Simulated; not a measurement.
# F on Pb(110): change of the work function, part 2 of 5

Aim: the work function of Pb(110) at several coverages of F (longbridge site), and the dipole that each adsorbate carries.

Plane-wave DFT, PBE, built-in PAW (the session's first sound run).

So far, work function, upper face (eV): step 2 (the clean slab) 3.70.

### 3. The covered slab, k-mesh 3×5×1, coverage 0.25 ML

System of this step: Pb20F (F/Pb(110)). The cell holds 21 atoms: 20 Pb and 1 F. Cell: a = 9.900 Å, b = 7.000 Å, c = 25.438 Å, α = 90.0°, β = 90.0°, γ = 90.0°. Vacuum lies along c.

The clean slab as it ended is repeated in the plane and the adsorbate is set on one face; the cell's size fixes the coverage, and the k-mesh shrinks with it to keep the sampling density about even. Adsorbate and upper layers relax, since the dipole depends on the height.

Input file input.yaml:

```yaml
crystal:
  lattice:
    - [9.9, 0.0, 0.0]
    - [0.0, 7.0003571338, 0.0]
    - [0.0, 0.0, 25.4378077473]
  atoms:
    - { symbol: Pb, position: [0.0, 0.0, 0.3538040734] }
    - { symbol: Pb, position: [0.25, 0.25, 0.4226028199] }
    - { symbol: Pb, position: [0.0, 0.0, 0.4915830427] }
    - { symbol: Pb, position: [0.25, 0.25, 0.5653156921] }
    - { symbol: Pb, position: [0.0, 0.0, 0.6265401447] }
    - { symbol: Pb, position: [0.0, 0.5, 0.3538040734] }
    - { symbol: Pb, position: [0.25, 0.75, 0.4226028199] }
    - { symbol: Pb, position: [0.0, 0.5, 0.4915830427] }
    - { symbol: Pb, position: [0.25, 0.75, 0.5653156921] }
    - { symbol: Pb, position: [0.0, 0.5, 0.6265401447] }
    - { symbol: Pb, position: [0.5, 0.0, 0.3538040734] }
    - { symbol: Pb, position: [0.75, 0.25, 0.4226028199] }
    - { symbol: Pb, position: [0.5, 0.0, 0.4915830427] }
    - { symbol: Pb, position: [0.75, 0.25, 0.5653156921] }
    - { symbol: Pb, position: [0.5, 0.0, 0.6265401447] }
    - { symbol: Pb, position: [0.5, 0.5, 0.3538040734] }
    - { symbol: Pb, position: [0.75, 0.75, 0.4226028199] }
    - { symbol: Pb, position: [0.5, 0.5, 0.4915830427] }
    - { symbol: Pb, position: [0.75, 0.75, 0.5653156921] }
    - { symbol: Pb, position: [0.5, 0.5, 0.6265401447] }
    - { symbol: F, position: [0.25, 0.0, 0.6461959266] }
kpoints:
  mp_grid: { grid: [3, 5, 1] }
hamiltonian:
  xc: pbe
scf:
  occupations: { method: fermi_dirac, width: 0.1 }
  convergence: { dr2_threshold: 1.0e-08 }
efield:
  axis: 3
  dipole_correction: true
  ramp_position: 0.97
  ramp_width: 0.06
relax:
  f_tol: 0.02
  max_steps: 60
  constraints: [{ sites: [0, 1, 5, 6, 10, 11, 15, 16] }]
output:
  bader: true
  dos: { projected: true, e_range: [-8, 4] }
  write_potential: true
  write_density: true
  volumetric_format: npy
  elf: true
```

On the command line:

```bash
dft run input.yaml --threads 4 --pin off --max-ram 12288MiB --backend cpu --events-out ev --progress --plain --runs-dir out
```

Numbers of over 12 decimals in the logs are rounded to 6 here.

Output:

```text
[...]
Crystal: 21 atoms, lattice volume = 1762.930 Å³
Basis set: ecut = 420 eV, 34507 PW (Γ), exchange–correlation on 144×96×360 points (8 copies of the dense FFT grid, shifted against one another)
Bands: 173, of which v1, the nominal top of the filled ones, is band 144 counted from 1 (143 counted from 0)
Symmetry: 4 space group operations
[...]
k-points: 6 of 15
[...]
SCF iter   1: F=—  HF=-238933.827788 eV  |F-HF|=—  |Δ(HF+E_count)|=         —  Δρ=9.76e-4  dr2=1.08e-1  ethr=1.77e-3  p=-0.036 e·Å  D=-3.67e-3 V/Å  ΔV_dip=0.09 eV  dr2_dipole=3.12e-2  V_vac-E_F(+/−)=3.71/3.62 eV  ⟨swp⟩=7.7  Hψ=4241  notcnv=0  defer=2
[...]
SCF iter   9: F=-238933.833207 eV  HF=-238933.833207 eV  |F-HF|=2.39e-9  |Δ(HF+E_count)|=   9.95e-9  Δρ=1.49e-7  dr2=5.95e-10  ethr=3.48e-12  p=-0.061 e·Å  D=-6.28e-3 V/Å  ΔV_dip=0.16 eV  dr2_dipole=2.43e-11  V_vac-E_F(+/−)=3.81/3.65 eV  ⟨swp⟩=15.5  Hψ=8000  notcnv=0
SCF 1 converged in 9 iterations: F = -238933.833207 eV  dr2 = 5.95e-10
[...]
relax step   1: F+E_penalty+E_count = -238933.83320737 eV  Δ(F+E_penalty+E_count) = +0.000e0 eV  max|allowed force component| = 3.306e-1 eV/Å  Δτ_max = 0.0000 Å  (9 SCF iters, accepted)
[...]
SCF iter   8: F=-238933.870140 eV  HF=-238933.870140 eV  |F-HF|=1.68e-8  |Δ(HF+E_count)|=   1.14e-7  Δρ=2.73e-7  dr2=1.87e-9  ethr=3.48e-12  p=-0.074 e·Å  D=-7.62e-3 V/Å  ΔV_dip=0.19 eV  dr2_dipole=1.10e-10  V_vac-E_F(+/−)=3.85/3.65 eV  ⟨swp⟩=16.2  Hψ=8040  notcnv=0
SCF 2 converged in 8 iterations: F = -238933.870140 eV  dr2 = 1.87e-9
relax step   2: F+E_penalty+E_count = -238933.87014005 eV  Δ(F+E_penalty+E_count) = -3.693e-2 eV  max|allowed force component| = 1.147e-1 eV/Å  Δτ_max = 0.0750 Å  (8 SCF iters, accepted)
SCF iter   1: F=—  HF=-238933.883151 eV  |F-HF|=—  |Δ(HF+E_count)|=         —  Δρ=5.59e-4  dr2=5.14e-3  ethr=1.86e-5  p=-0.074 e·Å  D=-7.62e-3 V/Å  ΔV_dip=0.19 eV  dr2_dipole=2.91e-6  V_vac-E_F(+/−)=3.85/3.65 eV  ⟨swp⟩=3.3  Hψ=2564  notcnv=0  defer=23
[...]
SCF iter   7: F=-238933.881885 eV  HF=-238933.881885 eV  |F-HF|=7.25e-9  |Δ(HF+E_count)|=   6.05e-8  Δρ=5.56e-7  dr2=8.38e-9  ethr=3.48e-12  p=-0.082 e·Å  D=-8.45e-3 V/Å  ΔV_dip=0.22 eV  dr2_dipole=4.52e-10  V_vac-E_F(+/−)=3.87/3.65 eV  ⟨swp⟩=13.3  Hψ=8693  notcnv=0
SCF 3 converged in 7 iterations: F = -238933.881885 eV  dr2 = 8.38e-9
[...]
relax step   3: F+E_penalty+E_count = -238933.88188482 eV  Δ(F+E_penalty+E_count) = -1.174e-2 eV  max|allowed force component| = 1.161e-1 eV/Å  Δτ_max = 0.0521 Å  (7 SCF iters, accepted)
[...]
relax step   4: F+E_penalty+E_count = -238933.91569658 eV  Δ(F+E_penalty+E_count) = -3.381e-2 eV  max|allowed force component| = 1.069e-1 eV/Å  Δτ_max = 0.1967 Å  (8 SCF iters, accepted)
[...]
relax step   5: F+E_penalty+E_count = -238933.96043869 eV  Δ(F+E_penalty+E_count) = -4.474e-2 eV  max|allowed force component| = 7.826e-2 eV/Å  Δτ_max = 0.1821 Å  (8 SCF iters, accepted)
[...]
relax step   6: F+E_penalty+E_count = -238933.98890396 eV  Δ(F+E_penalty+E_count) = -2.847e-2 eV  max|allowed force component| = 5.192e-2 eV/Å  Δτ_max = 0.1971 Å  (8 SCF iters, accepted)
[...]
relax step   7: F+E_penalty+E_count = -238933.99649449 eV  Δ(F+E_penalty+E_count) = -7.591e-3 eV  max|allowed force component| = 5.610e-2 eV/Å  Δτ_max = 0.1957 Å  (8 SCF iters, accepted)
[...]
relax step   8: F+E_penalty+E_count = -238933.99776282 eV  Δ(F+E_penalty+E_count) = -1.268e-3 eV  max|allowed force component| = 3.180e-2 eV/Å  Δτ_max = 0.0548 Å  (7 SCF iters, accepted)
SCF iter   1: F=—  HF=-238933.999605 eV  |F-HF|=—  |Δ(HF+E_count)|=         —  Δρ=3.06e-4  dr2=3.18e-3  ethr=7.06e-6  p=-0.169 e·Å  D=-1.74e-2 V/Å  ΔV_dip=0.44 eV  dr2_dipole=5.78e-4  V_vac-E_F(+/−)=4.09/3.65 eV  ⟨swp⟩=3.3  Hψ=2589  notcnv=0  defer=17
[...]
SCF iter   7: F=-238933.999549 eV  HF=-238933.999549 eV  |F-HF|=6.84e-9  |Δ(HF+E_count)|=   3.08e-8  Δρ=4.16e-7  dr2=4.36e-9  ethr=3.48e-12  p=-0.173 e·Å  D=-1.77e-2 V/Å  ΔV_dip=0.45 eV  dr2_dipole=3.62e-11  V_vac-E_F(+/−)=4.10/3.64 eV  ⟨swp⟩=14.8  Hψ=7270  notcnv=0
SCF 9 converged in 7 iterations: F = -238933.999549 eV  dr2 = 4.36e-9
relax step   9: F+E_penalty+E_count = -238933.99954868 eV  Δ(F+E_penalty+E_count) = -1.786e-3 eV  max|allowed force component| = 5.390e-3 eV/Å  Δτ_max = 0.0341 Å  (7 SCF iters, accepted)
NSCF: frozen V_eff on 6 k-points
[...]
SCF converged after 7 iterations
Free energy (F): -238933.999549 eV
[...]
Internal energy: -238933.607205 eV  (E = F + TS)
E sigma→0 (E₀):  -238933.803377 eV
Entropy (-TS):   -0.392343 eV (-18.683 meV/atom)
Fermi energy:    1.282276 eV
Dipole field:    D = -0.017739 V/Å  (p = -0.172828 e·Å, saw-weighted, corrected)
Work function:   Φ+ = 4.0954 eV   Φ− = 3.6442 eV
[...]
--- Forces (eV/Å), atoms counted from 1 ---
  atom   1  Pb    -0.01056285     0.00000000     0.35225701
  atom   2  Pb     0.00000000     0.03232133    -0.28829724
  atom   3  Pb    -0.00304998     0.00000000     0.00095013
  atom   4  Pb     0.00000000     0.00347223    -0.00419514
  atom   5  Pb    -0.00538986     0.00000000     0.00194109
  atom   6  Pb     0.04346381     0.00000000     0.23119590
  atom   7  Pb     0.00000000    -0.03232133    -0.28829724
  atom   8  Pb    -0.00525032     0.00000000     0.00156375
  atom   9  Pb     0.00000000    -0.00347223    -0.00419514
  atom  10  Pb     0.00030365     0.00000000     0.00200867
  atom  11  Pb     0.01056285     0.00000000     0.35225701
  atom  12  Pb     0.00000000     0.02549636    -0.29248720
  atom  13  Pb     0.00304998     0.00000000     0.00095013
  atom  14  Pb     0.00000000     0.00484720    -0.00447882
  atom  15  Pb     0.00538986     0.00000000     0.00194109
  atom  16  Pb    -0.04346381     0.00000000     0.23119590
  atom  17  Pb     0.00000000    -0.02549636    -0.29248720
  atom  18  Pb     0.00525032     0.00000000     0.00156375
  atom  19  Pb     0.00000000    -0.00484720    -0.00447882
  atom  20  Pb    -0.00030365     0.00000000     0.00200867
  atom  21  F      0.00000000     0.00000000    -0.00092292
  max |Σ_I F_I| component: 6.59e-6 eV/Å
--- Band table (eV; the first three rows and the last of 6) ---
  k-point 0: bands = [... 140 lower, 0.4285, 0.5893, 0.9478, 1.1755, 1.8589, 1.8867, 1.9423, 2.1273, ... 25 higher]
  k-point 1: bands = [... 140 lower, 0.5406, 0.6325, 0.7516, 0.9738, 1.4414, 1.9181, 1.9391, 2.1088, ... 25 higher]
  k-point 2: bands = [... 140 lower, 0.7437, 1.0119, 1.1231, 1.1997, 1.2978, 1.5827, 1.7828, 1.9015, ... 25 higher]
  k-point 5: bands = [... 140 lower, 1.0911, 1.1100, 1.1192, 1.3592, 1.3991, 1.6801, 1.7508, 1.8388, ... 25 higher]
--- Relaxed structure (9 steps of the walk, 9 accepted, 0 SCFs on fresh bases) ---
  F+E_penalty+E_count = -238933.99954868 eV   max|allowed force component| = 5.390e-3 eV/Å
  atoms:
    - { symbol: Pb, position: [0.0, 0.0, 0.3538040734] }
    - { symbol: Pb, position: [0.25, 0.25, 0.4226028199] }
    - { symbol: Pb, position: [-0.00461025, 0.0, 0.491188] }
    - { symbol: Pb, position: [0.25, 0.255658, 0.558563] }
    - { symbol: Pb, position: [0.041432, 0.0, 0.634378] }
    - { symbol: Pb, position: [0.0, 0.5, 0.3538040734] }
    - { symbol: Pb, position: [0.25, 0.75, 0.4226028199] }
    - { symbol: Pb, position: [-0.00652807, 0.5, 0.491650] }
    - { symbol: Pb, position: [0.25, 0.744342, 0.558563] }
    - { symbol: Pb, position: [-0.000214159, 0.5, 0.625184] }
    - { symbol: Pb, position: [0.5, 0.0, 0.3538040734] }
    - { symbol: Pb, position: [0.750000, 0.25, 0.4226028199] }
    - { symbol: Pb, position: [0.504610, 0.0, 0.491188] }
    - { symbol: Pb, position: [0.750000, 0.247916, 0.567676] }
    - { symbol: Pb, position: [0.458568, 0.0, 0.634378] }
    - { symbol: Pb, position: [0.5, 0.5, 0.3538040734] }
    - { symbol: Pb, position: [0.750000, 0.75, 0.4226028199] }
    - { symbol: Pb, position: [0.506528, 0.5, 0.491650] }
    - { symbol: Pb, position: [0.750000, 0.752084, 0.567676] }
    - { symbol: Pb, position: [0.500214, 0.5, 0.625184] }
    - { symbol: F, position: [0.25, 0.0, 0.681467] }
--- Bader charges: 21 sites ---
  site symbol  charge [e]  shift [e]
     0     Pb      0.0386     0.0000
     1     Pb     -0.0422     0.0000
     2     Pb      0.0129     0.0000
     3     Pb     -0.0476     0.0000
     4     Pb      0.4391     0.0001
     5     Pb      0.0375     0.0000
     6     Pb     -0.0422     0.0000
     7     Pb      0.0168     0.0000
     8     Pb     -0.0476     0.0000
     9     Pb      0.0381     0.0000
    10     Pb      0.0387     0.0000
    11     Pb     -0.0511     0.0000
    12     Pb      0.0129     0.0000
    13     Pb     -0.0599     0.0000
    14     Pb      0.4391     0.0001
    15     Pb      0.0375     0.0000
    16     Pb     -0.0511     0.0000
    17     Pb      0.0168     0.0000
    18     Pb     -0.0599     0.0000
    19     Pb      0.0381     0.0000
    20      F     -0.7647     0.0002
  estimated error of the sums over rays = 5.1e-4 e
```

Run time: 11 min. Hardware: 4 threads of Arm Neoverse V1, shared host; peak memory 6.1 GiB; 42 min of CPU time.

This run has no spin polarisation although its electron count is odd.

Step by step:

```
step  energy less that of the first step (eV)  largest force component (eV/Å)
   1                                   0.0000                          0.3306
   2                                  -0.0369                          0.1147
   3                                  -0.0487                          0.1161
   4                                  -0.0825                          0.1069
   5                                  -0.1272                          0.0783
   6                                  -0.1557                          0.0519
   7                                  -0.1633                          0.0561
   8                                  -0.1646                          0.0318
   9                                  -0.1663                          0.0054
```

Forces are held to the 4 operations that the run works with; a distortion that breaks them can't arise in this run.

The atoms that moved most (Å):

| atom | dx | dy | dz | length |
| --- | --- | --- | --- | --- |
| F21 | 0.000 | 0.000 | 0.897 | 0.897 |
| Pb5 | 0.410 | 0.000 | 0.199 | 0.456 |
| Pb15 | -0.410 | 0.000 | 0.199 | 0.456 |
| Pb9 | 0.000 | -0.040 | -0.172 | 0.176 |
| Pb4 | 0.000 | 0.040 | -0.172 | 0.176 |
| Pb8 | -0.065 | 0.000 | 0.002 | 0.065 |
| Pb18 | 0.065 | 0.000 | 0.002 | 0.065 |
| Pb19 | 0.000 | 0.015 | 0.060 | 0.062 |

Final coordinates:

```xyz
21
Lattice="9.9000 0.0000 0.0000 0.0000 7.0004 0.0000 0.0000 0.0000 25.4378" Properties=species:S:1:pos:R:3
Pb    0.0000    0.0000    9.0000
Pb    2.4750    1.7501   10.7501
Pb   -0.0456    0.0000   12.4947
Pb    2.4750    1.7897   14.2086
Pb    0.4102    0.0000   16.1372
Pb    0.0000    3.5002    9.0000
Pb    2.4750    5.2503   10.7501
Pb   -0.0646    3.5002   12.5065
Pb    2.4750    5.2107   14.2086
Pb   -0.0021    3.5002   15.9033
Pb    4.9500    0.0000    9.0000
Pb    7.4250    1.7501   10.7501
Pb    4.9956    0.0000   12.4947
Pb    7.4250    1.7355   14.4404
Pb    4.5398    0.0000   16.1372
Pb    4.9500    3.5002    9.0000
Pb    7.4250    5.2503   10.7501
Pb    5.0146    3.5002   12.5065
Pb    7.4250    5.2649   14.4404
Pb    4.9521    3.5002   15.9033
F     2.4750    0.0000   17.3350
```

Numbers from this step:

| Property | Result |
| --- | --- |
| energy at zero smearing | -238933.8034 eV |
| work function, upper face | 4.095 eV |
| work function, lower face | 3.644 eV |
| dipole along the normal | -0.1728 e·Å |
| step between the vacuum levels | 0.4513 eV |

Running mean over 1.75 Å of the planar mean; the ramp of the sawtooth is left out. Electron's electrostatic potential energy less the Fermi level against z:

z (Å), electron's electrostatic potential energy less the Fermi level (eV) and a bar from the least value:
```
        3       3.64 #############################
        4       3.64 #############################
        5       3.64 #############################
        6       3.60 ############################
        7       3.20 ###########################
        8      -0.32 #################
        9      -4.75 ###
       10      -5.42 #
       11      -5.44 #
       12      -5.49 #
       13      -5.18 ##
       14      -5.18 ##
       15      -5.74 
       16      -4.96 ##
       17      -0.71 ###############
       18       3.20 ###########################
       19       4.04 ##############################
       20       4.09 ##############################
       21       4.10 ##############################
       22       4.10 ##############################
```

The density of states has structure finer than the step of the table below, so its rows give means over 0.25 eV, whole bins alone (the curve runs from -8 to 1.98 eV). Peaks (eV: height): -7.880: 33.9, -6.830: 46.2, -4.480: 41.7, -4.060: 39.5, -1.050: 34.9, 1.080: 53.2, 1.920: 33.2.

The density of states by energy, zero at the Fermi level; means over each step:

```csv
energy (eV),density of states (states/eV a cell)
-7.75,10.8
-7.50,14.9
-7.25,12.3
-7.00,15.7
-6.75,12.7
-6.50,0.355
-6.25,0
-6.00,0
-5.75,0
-5.50,0
-5.25,0
-5.00,0
-4.75,0
-4.50,8.40
-4.25,3.89
-4.00,4.74
-3.75,0.0443
-3.50,0.997
-3.25,4.03
-3.00,5.03
-2.75,8.33
-2.50,14.5
-2.25,17.0
-2.00,15.5
-1.75,12.4
-1.50,9.53
-1.25,14.8
-1.00,17.1
-0.75,8.30
-0.50,10.1
-0.25,13.5
0.00,10.8
0.25,7.25
0.50,12.3
0.75,12.1
1.00,19.7
1.25,11.4
1.50,17.4
1.75,16.8
```

Projected DOS per atom over height of the atomic layer and energy from the Fermi level. Layers: Pb4 Pb4 Pb4 Pb4 Pb4 F from below.

Ten even steps from '_' (0.0 states/eV) to '@' (7.6 states/eV), each cell a mean:
```
....____..__
..__________
..______..__
..__________
..__________
____________
____________
____________
____..______
__......____
____________
____________
____________
__________@@
__________--
____________
____________
____________
____________
__..__..____
__..________
____________
```
Columns: height of the atomic layer (Å) from 9 to 17.3 (not evenly spaced); rows upwards: energy from the Fermi level (eV) from -7.96 to 1.95.

Valence density in the ca plane at fractional y = 0.000, with atoms of Pb and F within 0.2 Å of it. It is the smooth field of the valence electrons, not physical close to the nuclei.

Ten steps, logarithmic in the rise over the least value, from '0' (0 e/Å³) to '9' (11 e/Å³), each cell a mean:
```
88863112478974211135665310000000000000000000
56542111356653211112332100000000000000000000
33321111223332110011111000000000000000000000
11111111111111111100000000000000000000000000
00011111110001111110000000000000000000000000
00011111100000111110000000000000000000000000
00011111100000111110000000000000000000000000
01111111111111111110000000000000000000000000
22211111122221111100000000000000000000000000
44432111235542110111221100000000000000000000
77752112467864211123443210000000000000000000
89863112479975211136776420000000000000000000
88863112468874211247997520000000000000000000
56542111345643111247887420000000000000000000
33321111123321111135665311000000000000000000
11111111111111111112333332100000000000000000
00011111100001111111124675200000000000000000
00011111100001111111126998410000000000000000
00011111100001111111125897310000000000000000
01111111111111111111223554200000000000000000
22211111112211111123443221000000000000000000
44432111234432111236776310000000000000000000
77752112357763211247997520000000000000000000
89863112479975211247887420000000000000000000
```
Columns run along c (16.0 Å, from fractional 0.34 to 0.97 of the cell), rows up along a (9.9 Å). Atoms in or near the plane, at fractional coordinates: Pb at (0.35, 0.00), Pb at (0.49, 0.00), Pb at (0.63, 0.04), Pb at (0.35, 0.50), Pb at (0.49, 0.50), Pb at (0.63, 0.46), F at (0.68, 0.25).

Electrostatic potential energy in the ca plane at fractional y = 0.000, with atoms of Pb and F within 0.2 Å of it. With pseudopotentials it is smooth inside the atoms' cores, unlike the true potential.

Values in eV, 13 rows by 16 columns, each cell a mean:
```
-35 -15   1 -30 -31   0  -2 -22  -7   4   5   5   5   5   5   5
 -5   1   3  -4  -4   3   3   2   3   5   5   5   5   5   5   5
  4   3   3   4   4   3   3   4   5   5   5   5   5   5   5   5
  4   3   3   4   4   3   3   4   5   5   5   5   5   5   5   5
  0   2   3   0   0   3   3   3   4   5   5   5   5   5   5   5
-32 -11   1 -26 -27   1   1 -13  -3   4   5   5   5   5   5   5
-30 -21   0 -31 -32  -1 -11 -34 -22   3   5   5   5   5   5   5
-25  -6   2 -15 -16   2  -9 -35 -19   4   5   5   5   5   5   5
  2   3   3   3   3   3   2  -7  -4   3   6   6   5   5   5   5
  5   3   2   4   4   3   3   4 -27 -12   6   6   5   5   5   5
  3   3   3   3   3   3   2  -1  -9   0   6   6   5   5   5   5
-15  -2   3  -7  -8   3  -6 -33 -15   4   6   5   5   5   5   5
-33 -19   0 -31 -32   0 -13 -31 -24   3   5   5   5   5   5   5
```
Columns run along c (16.0 Å, from fractional 0.34 to 0.97 of the cell; values clipped at the 3rd and 97th percentile), rows up along a (9.9 Å). Atoms in or near the plane, at fractional coordinates: Pb at (0.35, 0.00), Pb at (0.49, 0.00), Pb at (0.63, 0.04), Pb at (0.35, 0.50), Pb at (0.49, 0.50), Pb at (0.63, 0.46), F at (0.68, 0.25).

ELF in the ca plane at fractional y = 0.000, with atoms of Pb and F within 0.2 Å of it. It is the smooth field of the valence electrons, not physical close to the nuclei.

Ten even steps from '0' (0.00) to '9' (0.80), each cell a mean:
```
10144334430025432245445565310000000000000000
44443333443344431124555665310000000000000000
54433323344443322112344443100000000000000000
44333222223322222211112211000000000000000000
22222222211111222222110000000000000000000000
11122222111111222222110000000000000000000000
11222222111111222222110000000000000000000000
33322222222222222221111100000000000000000000
44433322233333222211233321100000000000000000
55443333444444322123455554210000000000000000
32343334442135431235555665310000000000000000
00034334420025432244224565310000000000000000
10144334431035432342002554200000000000000000
44443333444454322343003431000000000000000000
54433322334443223344444211000000000000000000
44332222222222223333322355310000000000000000
22222222111111222221126999741000000000000000
11222222111111122221149879952000000000000000
12222222111111122221138989842000000000000000
33222222211211222332213787521000000000000000
44433222233332223334442222100000000000000000
55443333344444323344224421000000000000000000
32343334442244432342002543100000000000000000
00034334420025432353003555310000000000000000
```
Columns run along c (16.0 Å, from fractional 0.34 to 0.97 of the cell), rows up along a (9.9 Å). Atoms in or near the plane, at fractional coordinates: Pb at (0.35, 0.00), Pb at (0.49, 0.00), Pb at (0.63, 0.04), Pb at (0.35, 0.50), Pb at (0.49, 0.50), Pb at (0.63, 0.46), F at (0.68, 0.25).

The relaxation took 9 steps and lowered the energy by 0.17 eV; the largest force on the free atoms ends at 0.0054 eV/Å.

By hand: a sheet of dipoles makes a step −p/(ε₀A) in the electron's potential. With e/ε₀ = 180.95 V·Å, p = -0.1728 e·Å and A = 69.30 Å², that is −180.95 × (-0.1728) / 69.30 = +0.451 eV, and the two vacuum levels of the run differ by +0.451 eV.

The covered face has 4.10 eV, +0.40 eV against the clean one; the bare back face has moved by -0.03 eV, a measure of how thin the slab is.

(Part 2 of 5 ends here.)

[Logs are printed without paths, hosts, clocks, repeated set-up lines and the standing remarks that a program may print on its own settings, such as how far it seeks lower states.]

[Hosts, paths, dates, database ids (printed as entryN), source tags and the programs' standing remarks are cut or masked in the printed files.]

[Maps of the electrostatic potential energy from the program leave out the sawtooth potential of an applied field or a dipole correction, so their vacuum need not be flat; planar profiles and work functions include it.]

[The density of states shown here was stored with 400 of the rows of the run's finer table, so its peaks can read low, often by over a quarter, or be missed, and its means over a window can be off by a tenth or more.]
